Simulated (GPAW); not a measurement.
# CN in line between two C chains: current against bias, fitted and tested on a withheld row

System: CN in line between two C chains, 13 C and 1 N in the cell. Cell as run: a = 9.000, b = 9.000, c = 17.796 Å, angles 90.0, 90.0, 90.0°, 14 atoms. From the study “CN in line between two C chains: transmission at several levels”.

Method: GPAW LCAO, PAW setups; Landauer transmission from Green's functions with principal layers (ASE), zero bias; GPAW LCAO, PAW setups; Landauer transmission from Green's functions with principal layers (ASE), zero bias (GPAW 26.7.0). Settings shared by all rows: DZP basis, PBE, grid spacing 0.18 Å, smearing width 0.1 eV, energies (-2, 2, 0.05) eV, broadening 0.0001 eV, 1×1×4 SCF mesh, 22 k-points along the leads, period 5.12 Å, temperature 200 K. The geometry was built from estimated bond lengths and not relaxed, so the numbers describe this model structure. The run had no spin polarisation, so a magnetic state, which chains and small molecules with open shells often have, wasn't tested. The currents use the zero-bias T(E) throughout, which holds only while the bias is small against the distance to the nearest feature.

Current through one cell, from the zero-bias transmission. not self-consistent under bias; the bias window is split evenly.

Computed values, one withheld:

| bias (V) | current (μA) |
| --- | --- |
| 0.1 | 14.6 |
| 0.2 | 29.3 |
| 0.5 | 73.2 |
| 1 | 146.2 |
| 1.5 | ? |
| 2 | 291.6 |

Q: What current should the row at bias = 1.5 V hold? Fit a suitable law to the other rows.

**Law.** With a transmission fixed at zero bias and a window split evenly, the current is odd in the bias: the first term is the conductance and the next ones follow the change of the transmission across the window. In symbols, I = c1 V + c3 V³ + c5 V⁵, with current in μA.

**Fit.** Least squares on 5 rows gives c1 = 146.456, c3 = -0.28508 and c5 = 0.030275.

| bias (V) | computed | fit | computed − fit |
| --- | --- | --- | --- |
| 0.1 | 14.6 | 14.65 | -0.05 |
| 0.2 | 29.3 | 29.29 | 0.01 |
| 0.5 | 73.2 | 73.19 | 0.01 |
| 1 | 146.2 | 146.20 | 0.00 |
| 2 | 291.6 | 291.60 | 0.00 |

In this fit the linear term is a conductance of 1.89 G₀ (G₀ = 77.48 μS).

**Prediction.** At bias = 1.5 V the law predicts 218.95 μA. The computed value is 219.1 μA, 0.15 above the prediction (0.1 % of it). The row lies between fitted rows, so this is an interpolation. The miss is 7 times the rms residual of the fit, 0.02.

Measured cost: 56 s on 1 thread of Arm Neoverse N1, shared host (GPAW, transmission, PBE, LCAO, C13N, 14 atoms, k-mesh 1×1×4, basis dzp, transverse mesh 1×1).

[Hosts, paths, dates, database ids (printed as entryN), source tags and the programs' standing remarks are cut or masked in the printed files.]
